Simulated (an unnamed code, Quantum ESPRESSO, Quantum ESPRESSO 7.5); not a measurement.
## 1T-GeI2, 1 layer in a field-effect set-up

Wanted: induced charge and band edges of 1T-GeI2, 1 layer beside a charged plate.

Method: plane-wave DFT, PBEsol, GBRV ultrasoft pseudopotentials (geometry by the unnamed code with PAW datasets; geometry under PBE), in Quantum ESPRESSO 7.5.

**1. The starting structure**

The cell holds 3 atoms: 2 I and 1 Ge. Cell: a = 4.330 Å, b = 4.330 Å, c = 23.789 Å, α = 90.0°, β = 90.0°, γ = 120.0°. It derives from GeI2. Vacuum lies along c.

This sheet is a model structure: its symmetry is held, and its stability is not tested here.

**2. Relaxation with the unnamed code**

A relaxation in the unnamed code fixes the structure of this slab for the runs on it.

The input, input.yaml:

```yaml
crystal:
  lattice:
    - [4.33, 0.0, 0.0]
    - [-2.165, 3.7498899984, 0.0]
    - [0.0, 0.0, 23.788854382]
  atoms:
    - { symbol: I, position: [0.6666666667, 0.3333333333, 0.462401418] }
    - { symbol: Ge, position: [0.0, 0.0, 0.5] }
    - { symbol: I, position: [0.3333333333, 0.6666666667, 0.537598582] }
kpoints:
  mp_grid: { grid: [6, 6, 1] }
hamiltonian:
  xc: pbe
scf:
  occupations: { method: fermi_dirac, width: 0.05 }
  convergence: { dr2_threshold: 1.0e-08 }
efield:
  axis: 3
  dipole_correction: true
  ramp_position: 0.97
  ramp_width: 0.04
relax:
  f_tol: 0.01
  cell: { fix: [c, alpha, beta] }
output:
  write_potential: true
  write_density: true
  volumetric_format: npy
```

Run with:

```bash
dft run input.yaml --threads 4 --pin off --max-ram 16384MiB --backend cpu --events-out ev --progress --plain --runs-dir out
```

Numbers of over 12 decimals in the logs are rounded to 6 here.

The log of the run:

```text
Warning: relax.cell: scf.convergence.dr2_threshold = 1e-8 eV is looser than the 3e-10 eV advised for a relaxation that steers and ends on the stress (1e-10 eV for each atom of the cell: 3). What an SCF threshold leaves in a stress goes as its square root, and in the free energy as the threshold itself, and one threshold admits the most on a small cell: [figures from the program's tests cut] Set scf.convergence.dr2_threshold to 3e-10 eV or tighter. The threshold is an SCF's pass mark: one that does not reach it within its budget of iterations ends unconverged, or closes short of it on a stop that the run arms, and scf.convergence.dr2_threshold's page says what that costs each kind of run
Engine: dft, aarch64-unknown-linux-gnu
Pseudopotentials: kind: paw
Pseudopotential: I, paw, valence charge 17, recommended cutoff 420 eV (normal), I.paw
Pseudopotential: Ge, paw, valence charge 14, recommended cutoff 420 eV (normal), Ge.paw
Functional definition: PBE
  parameter kappa = 0.804
  parameter beta = 0.066725
  exchange = pbe_x(kappa = kappa, mu = beta*pi^2/3)
  correlation = pbe_c(beta = beta)
Crystal: 3 atoms, lattice volume = 386.260 Å³
Basis set: ecut = 420 eV, 7609 PW (Γ), exchange–correlation on 60×60×320 points (8 copies of the dense FFT grid, shifted against one another)
Bands: 29, of which v1, the nominal top of the filled ones, is band 24 counted from 1 (23 counted from 0)
Symmetry: 6 space group operations
k-points: 7 of 36 (time reversal used)
Non-local potential: I, projectors of the file, l = 0: 2, l = 1: 2, l = 2: 2, l = 3: 2
Non-local potential: Ge, projectors of the file, l = 0: 2, l = 1: 2, l = 2: 3, l = 3: 1
PAW form: soft (Blöchl's): semilocal exchange-correlation on the pseudo side does not see the compensation charge
PAW one-centre angular grid: I, 590 points (default); XC on 64 Gauss nodes
PAW one-centre angular grid: Ge, 590 points (default); XC on 64 Gauss nodes
Initial density: superposition of atomic densities (neutral atoms: chi_scale 0, normalization atom), corrected by the library's trained network
Initial wavefunctions: pseudopotential atomic-orbital guess
Functional: x = pbe(κ = 0.804, μ = 0.219515), c = pbe(β = 0.066725)
SCF iter   1: F=—  HF=-19318.011592 eV  |F-HF|=—  |Δ(HF+E_count)|=         —  Δρ=1.84e-3  dr2=1.33e-2  ethr=1.77e-3  p=0.000 e·Å  D=2.43e-6 V/Å  ΔV_dip=-0.00 eV  dr2_dipole=4.37e-8  V_vac-E_F(+/−)=3.98/3.98 eV  ⟨swp⟩=10.7  Hψ=1147  notcnv=0
efield: sawtooth ramp at fractional position 0.9700 (set: `efield.ramp_position`, or a place that a band, a saddle search or an elastic batch's reference lends), width 0.0400; the density the first Hamiltonian is built on has a dipole p = 0.000 e·Å; the dipole correction subtracts the counter field D = 2.43e-6 V/Å, which shifts the + side's vacuum level by -0.00 eV against the − side's; the planar-averaged density in the ramp window peaks in size at 2.9e-6 e/Å³
preconditioner: auto → Resta (q_TF=auto, 1.927 Å⁻¹)  ε∞=1.6  [insulator: Δε(μ)=0.892 eV  Ē_g=10.203 eV  σ=0.050 eV  W_gap=1.00  n_scr=56 (ndim 8)  ℏωp=8.0 eV  f_vac=0.760  D(μ)=0.00/eV (n_scr^D=0)  ε∞_Penn≈1.6  vacuum switching on, ρ_ref=7.5e-3 e/Å³]
SCF iter   2: F=—  HF=-19318.008815 eV  |F-HF|=—  |Δ(HF+E_count)|=   2.78e-3  Δρ=9.90e-4  dr2=2.41e-3  ethr=2.77e-5  p=0.000 e·Å  D=7.25e-5 V/Å  ΔV_dip=-0.00 eV  dr2_dipole=5.29e-8  V_vac-E_F(+/−)=3.96/3.96 eV  ⟨swp⟩=2.0  Hψ=459  notcnv=0  defer=3
SCF iter   3: F=—  HF=-19318.009673 eV  |F-HF|=—  |Δ(HF+E_count)|=   8.58e-4  Δρ=2.72e-4  dr2=2.36e-4  ethr=5.02e-6  p=-0.000 e·Å  D=-5.64e-5 V/Å  ΔV_dip=0.00 eV  dr2_dipole=1.73e-7  V_vac-E_F(+/−)=3.96/3.96 eV  ⟨swp⟩=3.3  Hψ=409  notcnv=0  defer=3
SCF iter   4: F=—  HF=-19318.009851 eV  |F-HF|=—  |Δ(HF+E_count)|=   1.78e-4  Δρ=8.55e-5  dr2=2.13e-5  ethr=4.91e-7  p=0.000 e·Å  D=9.61e-5 V/Å  ΔV_dip=-0.00 eV  dr2_dipole=5.07e-7  V_vac-E_F(+/−)=3.96/3.96 eV  ⟨swp⟩=2.7  Hψ=331  notcnv=0  defer=3
SCF iter   5: F=—  HF=-19318.009842 eV  |F-HF|=—  |Δ(HF+E_count)|=   8.66e-6  Δρ=3.36e-5  dr2=1.19e-5  ethr=4.43e-8  p=-0.000 e·Å  D=-1.70e-4 V/Å  ΔV_dip=0.00 eV  dr2_dipole=1.59e-6  V_vac-E_F(+/−)=3.96/3.96 eV  ⟨swp⟩=2.1  Hψ=385  notcnv=0  defer=3
SCF iter   6: F=—  HF=-19318.009842 eV  |F-HF|=—  |Δ(HF+E_count)|=   3.40e-7  Δρ=2.02e-5  dr2=8.75e-6  ethr=2.49e-8  p=0.000 e·Å  D=1.60e-4 V/Å  ΔV_dip=-0.00 eV  dr2_dipole=1.36e-6  V_vac-E_F(+/−)=3.96/3.96 eV  ⟨swp⟩=3.7  Hψ=380  notcnv=0  defer=3
SCF iter   7: F=—  HF=-19318.009897 eV  |F-HF|=—  |Δ(HF+E_count)|=   5.56e-5  Δρ=7.98e-6  dr2=1.17e-6  ethr=1.82e-8  p=0.000 e·Å  D=5.83e-5 V/Å  ΔV_dip=-0.00 eV  dr2_dipole=1.67e-7  V_vac-E_F(+/−)=3.96/3.96 eV  ⟨swp⟩=2.0  Hψ=224  notcnv=0  defer=3
SCF iter   8: F=—  HF=-19318.009897 eV  |F-HF|=—  |Δ(HF+E_count)|=   3.90e-8  Δρ=2.38e-6  dr2=6.84e-8  ethr=2.45e-9  p=0.000 e·Å  D=1.59e-5 V/Å  ΔV_dip=-0.00 eV  dr2_dipole=8.30e-9  V_vac-E_F(+/−)=3.96/3.96 eV  ⟨swp⟩=2.0  Hψ=232  notcnv=0  defer=3
SCF iter   9: F=-19318.009897 eV  HF=-19318.009897 eV  |F-HF|=1.96e-9  |Δ(HF+E_count)|=   3.46e-8  Δρ=6.24e-7  dr2=3.26e-9  ethr=2.08e-11  p=0.000 e·Å  D=5.03e-6 V/Å  ΔV_dip=-0.00 eV  dr2_dipole=2.66e-10  V_vac-E_F(+/−)=3.96/3.96 eV  ⟨swp⟩=8.3  Hψ=1380  notcnv=0
SCF 1 converged in 9 iterations: F = -19318.009897 eV  dr2 = 3.26e-9
  greatest PAW one-centre occupation: 0.999 electrons in one spin orbital (limit 2), on the I atom at site 0 (counted from 0), in its partial waves of l = 2
relax step   1: F+E_penalty+E_count = -19318.00989729 eV  Δ(F+E_penalty+E_count) = +0.000e0 eV  max|allowed force component| = 5.021e0 eV/Å  Δτ_max = 0.0000 Å  P = +6.081 GPa  Ω = 386.260 Å³  fix = [c, alpha, beta]  reactions: c +3.726 GPa  (9 SCF iters, accepted)
Crystal: 3 atoms, lattice volume = 395.792 Å³
Basis set: ecut = 420 eV, 7789 PW (Γ), exchange–correlation on 60×60×320 points (8 copies of the dense FFT grid, shifted against one another)
Initial density: handed on by an earlier stage of this run
Initial wavefunctions: those handed on with the density
iter 1 solved again at ethr=1.21e-4 eV; its pass at ethr=3.10e-3 eV (dr2=5.81e-2 eV) is discarded
SCF iter   1: F=—  HF=-19319.970684 eV  |F-HF|=—  |Δ(HF+E_count)|=         —  Δρ=2.65e-3  dr2=5.93e-2  ethr=1.21e-4  p=-0.000 e·Å  D=-6.62e-6 V/Å  ΔV_dip=0.00 eV  dr2_dipole=3.30e-12  V_vac-E_F(+/−)=4.52/4.52 eV  ⟨swp⟩=2.1  Hψ=1314  notcnv=0
[...]
relax step   4: F+E_penalty+E_count = -19321.62297716 eV  Δ(F+E_penalty+E_count) = -5.693e-1 eV  max|allowed force component| = 9.326e-1 eV/Å  Δτ_max = 0.1948 Å  P = +0.749 GPa  Ω = 400.730 Å³  energy of the carried Pulay correction = -5.366e-4 eV  fix = [c, alpha, beta]  reactions: c +1.104 GPa  (9 SCF iters, accepted)
[...]
relax step   5: F+E_penalty+E_count = -19321.82261129 eV  Δ(F+E_penalty+E_count) = -1.996e-1 eV  max|allowed force component| = 1.688e-1 eV/Å  Δτ_max = 0.2000 Å  P = +0.081 GPa  Ω = 390.157 Å³  energy of the carried Pulay correction = -1.465e-4 eV  fix = [c, alpha, beta]  reactions: c +0.234 GPa  (8 SCF iters, accepted)
[...]
relax step   6: F+E_penalty+E_count = -19321.83314381 eV  Δ(F+E_penalty+E_count) = -1.053e-2 eV  max|allowed force component| = 4.554e-3 eV/Å  Δτ_max = 0.0576 Å  P = -0.036 GPa  Ω = 384.373 Å³  energy of the carried Pulay correction = +7.146e-5 eV  fix = [c, alpha, beta]  reactions: c -0.005 GPa  (9 SCF iters, accepted)
[...]
relax step   7: F+E_penalty+E_count = -19321.83353106 eV  Δ(F+E_penalty+E_count) = -3.872e-4 eV  max|allowed force component| = 1.071e-2 eV/Å  Δτ_max = 0.0055 Å  P = -0.027 GPa  Ω = 382.814 Å³  energy of the carried Pulay correction = +1.308e-4 eV  fix = [c, alpha, beta]  reactions: c -0.014 GPa  (7 SCF iters, accepted)
[...]
relax step   8: F+E_penalty+E_count = -19321.83371569 eV  Δ(F+E_penalty+E_count) = -1.846e-4 eV  max|allowed force component| = 9.313e-4 eV/Å  Δτ_max = 0.0002 Å  P = -0.001 GPa  Ω = 381.572 Å³  energy of the carried Pulay correction = +1.782e-4 eV  fix = [c, alpha, beta]  reactions: c +0.002 GPa  (7 SCF iters, accepted)
Initial wavefunctions: pseudopotential atomic-orbital guess (no wavefunctions were taken with the density)
iter 1 solved again at ethr=2.36e-6 eV; its pass at ethr=3.10e-3 eV (dr2=1.13e-3 eV) is discarded
SCF iter   1: F=—  HF=-19321.833666 eV  |F-HF|=—  |Δ(HF+E_count)|=         —  Δρ=7.13e-6  dr2=7.19e-8  ethr=2.36e-6  p=-0.000 e·Å  D=-1.79e-6 V/Å  ΔV_dip=0.00 eV  dr2_dipole=4.04e-10  V_vac-E_F(+/−)=4.88/4.88 eV  ⟨swp⟩=3.0  Hψ=1613  notcnv=0
efield: sawtooth ramp at fractional position 0.9700 (set: `efield.ramp_position`, or a place that a band, a saddle search or an elastic batch's reference lends), width 0.0400; the density the first Hamiltonian is built on has a dipole p = -0.000 e·Å; the dipole correction subtracts the counter field D = -1.79e-6 V/Å, which shifts the + side's vacuum level by +0.00 eV against the − side's; the planar-averaged density in the ramp window peaks in size at 1.4e-6 e/Å³
eigensolver tolerance schedule: the retry pair's looser diagonalisation over-reported the residual by 15725.84 of it (diagonalisation noise at an unbounded share of the residual, at the tolerance the schedule requests for it); recorded, not acted on — ethr = c·dr2/N_el stays at c = 1.0e-1
preconditioner: auto → Resta (q_TF=auto, 1.931 Å⁻¹)  ε∞=1.8  [insulator: Δε(μ)=2.127 eV  Ē_g=9.030 eV  σ=0.050 eV  W_gap=1.00  n_scr=56 (ndim 8)  ℏωp=8.1 eV  f_vac=0.699  D(μ)=0.00/eV (n_scr^D=0)  ε∞_Penn≈1.8  vacuum switching on, ρ_ref=5.9e-3 e/Å³]
SCF iter   2: F=—  HF=-19321.833569 eV  |F-HF|=—  |Δ(HF+E_count)|=   9.72e-5  Δρ=4.36e-6  dr2=3.62e-8  ethr=1.50e-10  p=0.000 e·Å  D=3.77e-6 V/Å  ΔV_dip=-0.00 eV  dr2_dipole=1.12e-9  V_vac-E_F(+/−)=4.88/4.88 eV  ⟨swp⟩=3.7  Hψ=482  notcnv=0
SCF iter   3: F=—  HF=-19321.833569 eV  |F-HF|=—  |Δ(HF+E_count)|=   5.48e-8  Δρ=2.24e-6  dr2=5.24e-9  ethr=2.08e-11  p=-0.000 e·Å  D=-1.15e-6 V/Å  ΔV_dip=0.00 eV  dr2_dipole=2.09e-10  V_vac-E_F(+/−)=4.88/4.88 eV  ⟨swp⟩=9.7  Hψ=1378  notcnv=0
SCF iter   4: F=—  HF=-19321.833569 eV  |F-HF|=—  |Δ(HF+E_count)|=   5.63e-9  Δρ=1.77e-6  dr2=1.05e-7  ethr=1.09e-11  p=0.000 e·Å  D=1.68e-5 V/Å  ΔV_dip=-0.00 eV  dr2_dipole=2.57e-8  V_vac-E_F(+/−)=4.88/4.88 eV  ⟨swp⟩=8.7  Hψ=1218  notcnv=0  recentre
SCF iter   5: F=-19321.833569 eV  HF=-19321.833569 eV  |F-HF|=2.85e-9  |Δ(HF+E_count)|=   1.45e-8  Δρ=6.34e-7  dr2=1.60e-9  ethr=1.09e-11  p=-0.000 e·Å  D=-1.16e-6 V/Å  ΔV_dip=0.00 eV  dr2_dipole=2.12e-10  V_vac-E_F(+/−)=4.88/4.88 eV  ⟨swp⟩=5.7  Hψ=1191  notcnv=0
SCF 9 converged in 5 iterations: F = -19321.833569 eV  dr2 = 1.60e-9
relax step   9: F+E_penalty+E_count = -19321.83356888 eV  Δ(F+E_penalty+E_count) = +1.468e-4 eV  max|allowed force component| = 9.418e-4 eV/Å  Δτ_max = 0.0000 Å  P = -0.003 GPa  Ω = 381.572 Å³  fix = [c, alpha, beta]  reactions: c +0.001 GPa  stress off target by 4.46e-3 GPa on what of the cell is left free  SCF on the basis re-selected at this cell (its energy is not comparable with the rows above)  (5 SCF iters)
basis re-selected at this cell: Δ(F+E_penalty+E_count) = +1.468e-4 eV, ΔP = -0.001 GPa vs the last step (what re-selecting the basis moved, of the pressure what is left beyond the Pulay correction that the steps carried, after the strain that the cell walked since its last selection, with what the two solves' SCF thresholds leave and, on support functions, any second-order correction that the steps lacked; it is no m [...]
SCF converged after 5 iterations
Free energy (F): -19321.833569 eV
Harris-Foulkes:  -19321.833569 eV  (|F-HF|=2.85e-9)
Internal energy: -19321.833569 eV  (E = F + TS)
E sigma→0 (E₀):  -19321.833569 eV
Fermi energy:    -1.667749 eV
Dipole field:    D = 0.000013 V/Å  (p = 0.000027 e·Å, saw-weighted, corrected)
Work function:   Φ+ = 4.8825 eV   Φ− = 4.8828 eV
Levels:          The Fermi level and band energies are counted from a zero that moves with the ramp; work functions are not
--- Per-component energies (eV) ---
  E_band       = -1336.452732
  E_kinetic    = 484.292694
  E_local      = -37300.150236  (includes V_loc(G=0)·N_el)
  E_nonlocal   = 229.871454
  E_hartree    = 18350.072002
  E_xc         = -330.083699
  E_vxc        = -319.211943  (∫ρ·V_xc dr)
  E_paw        = -11644.393022  (= ΣΔE_a)
  E_vpaw       = -1131.400798  (= ΣTr[D̂ρ^β])
  E_aug_tail   = 0.000287  (compensation charges beyond the density's cutoff)
  E_efield     = 0.000000  (sawtooth field / dipole correction)
  E_vefield    = -0.000149  (∫n·V_field dr)
  E_ewald      = 10888.556953
  E_smearing   = -0.000000  (= −TS)
  E_closure    = -0.000000  (closes the sum)
  Σ components = -19321.833569   (vs F -19321.833569, Δ=0.00e0)
--- Forces (eV/Å), atoms counted from 1 ---
  atom   1  I     -0.00000000    -0.00000000    -0.00091761
  atom   2  Ge     0.00000000    -0.00000000    -0.00002388
  atom   3  I      0.00000000     0.00000000     0.00094193
  max |Σ_I F_I| component: 4.36e-7 eV/Å
--- Stress (GPa, compression-positive) ---
       -0.004460       0.000000      -0.000000
        0.000000      -0.004460       0.000000
       -0.000000       0.000000       0.001309
  P = ⅓ Tr σ = -0.0025 GPa (-0.025 kbar)
--- Band table (eV; the first three rows and the last of 7) ---
  k-point 0: bands = [... 20 lower, -3.7835, -3.5467, -3.5467, -3.3142, -0.6600, -0.0142, -0.0142, 2.6049, ... 1 higher]
  k-point 1: bands = [... 20 lower, -4.2306, -4.0420, -3.4735, -2.7866, -0.2218, 0.2882, 0.4321, 2.9231, ... 1 higher]
  k-point 2: bands = [... 20 lower, -4.7412, -3.9405, -3.6121, -3.2912, 0.1391, 0.7137, 1.0565, 2.8578, ... 1 higher]
  k-point 6: bands = [... 20 lower, -5.5984, -4.0134, -4.0134, -2.9936, 0.8865, 0.8865, 1.2985, 4.3823, ... 1 higher]
--- Relaxed structure (8 steps of the walk, 8 accepted, 1 SCFs on fresh bases) ---
  F+E_penalty+E_count = -19321.83356888 eV   max|allowed force component| = 9.418e-4 eV/Å   (the final SCF, on the basis selected at the relaxed cell)
  cell:  # Å, volume = 381.5723 Å³
    - [4.303644, -9.75373562911508e-19, 0]
    - [-2.151822, 3.727065, 0]
    - [0, 0, 23.788854382]
  atoms:
    - { symbol: I, position: [0.666667, 0.333333, 0.426757] }
    - { symbol: Ge, position: [0, 0, 0.500000] }
    - { symbol: I, position: [0.333333, 0.666667, 0.573243] }
```

Elapsed: 18 s, on 4 threads of Arm Neoverse V1, shared host; peak memory 0.66 GiB; 65 s of CPU time.

Relaxation path:

| step | energy less that of the first step (eV) | largest force component (eV/Å) | pressure (GPa) | volume (Å³) |
| --- | --- | --- | --- | --- |
| 1 | 0.0000 | 5.0207 | 6.08 | 386.26 |
| 2 | -1.9447 | 3.3233 | 3.51 | 395.79 |
| 3 | -3.0438 | 1.9916 | 1.88 | 399.91 |
| 4 | -3.6131 | 0.9326 | 0.75 | 400.73 |
| 5 | -3.8127 | 0.1688 | 0.08 | 390.16 |
| 6 | -3.8232 | 0.0046 | -0.04 | 384.37 |
| 7 | -3.8236 | 0.0107 | -0.03 | 382.81 |
| 8 | -3.8238 | 0.0009 | 0.00 | 381.57 |
| 9* | -3.8237 | 0.0009 | 0.00 | 381.57 |

Relaxation steps marked * repeat the geometry before them on a plane-wave basis chosen anew for their cell, so energy and pressure can jump there.

Forces are held to the 6 operations that the run works with; a distortion that breaks them can't arise in this run.

```
cell as run  before  after  change
      a (Å)   4.330  4.304  -0.6 %
      b (Å)   4.330  4.304  -0.6 %
```

The atoms that moved most (Å, along periodic axes as changes of fractional coordinates times the final cell, across vacuum about the mean position):

| atom | dx | dy | dz | length |
| --- | --- | --- | --- | --- |
| I1 | 0.000 | 0.000 | -0.848 | 0.848 |
| I3 | 0.000 | 0.000 | 0.848 | 0.848 |

Final coordinates:

```xyz
3
Lattice="4.3036 0.0000 0.0000 -2.1518 3.7271 0.0000 0.0000 0.0000 23.7889" Properties=species:S:1:pos:R:3
I     2.1518    1.2424   10.1521
Ge    0.0000    0.0000   11.8944
I     0.0000    2.4847   13.6368
```

This step gave:

| Property | Result |
| --- | --- |
| free energy | -19321.8336 eV |
| Fermi energy | -1.668 eV |
| gap by band count | 2.127 eV |
| symmetry operations | 6 |
| dipole along the normal | 2.75e-5 e·Å |
| vacuum level at the upper face over a Fermi level inside the gap | 4.883 eV |
| vacuum level at the lower face over a Fermi level inside the gap | 4.883 eV |

[end of part 1 of 8]

[Logs are printed without paths, hosts, clocks, repeated set-up lines and the standing remarks that a program may print on its own settings, such as how far it seeks lower states.]

[Hosts, paths, dates, database ids (printed as entryN), source tags and the programs' standing remarks are cut or masked in the printed files.]

[Maps of the electrostatic potential energy from the unnamed code leave out the sawtooth potential of an applied field or a dipole correction, so their vacuum need not be flat; planar profiles and work functions include it.]
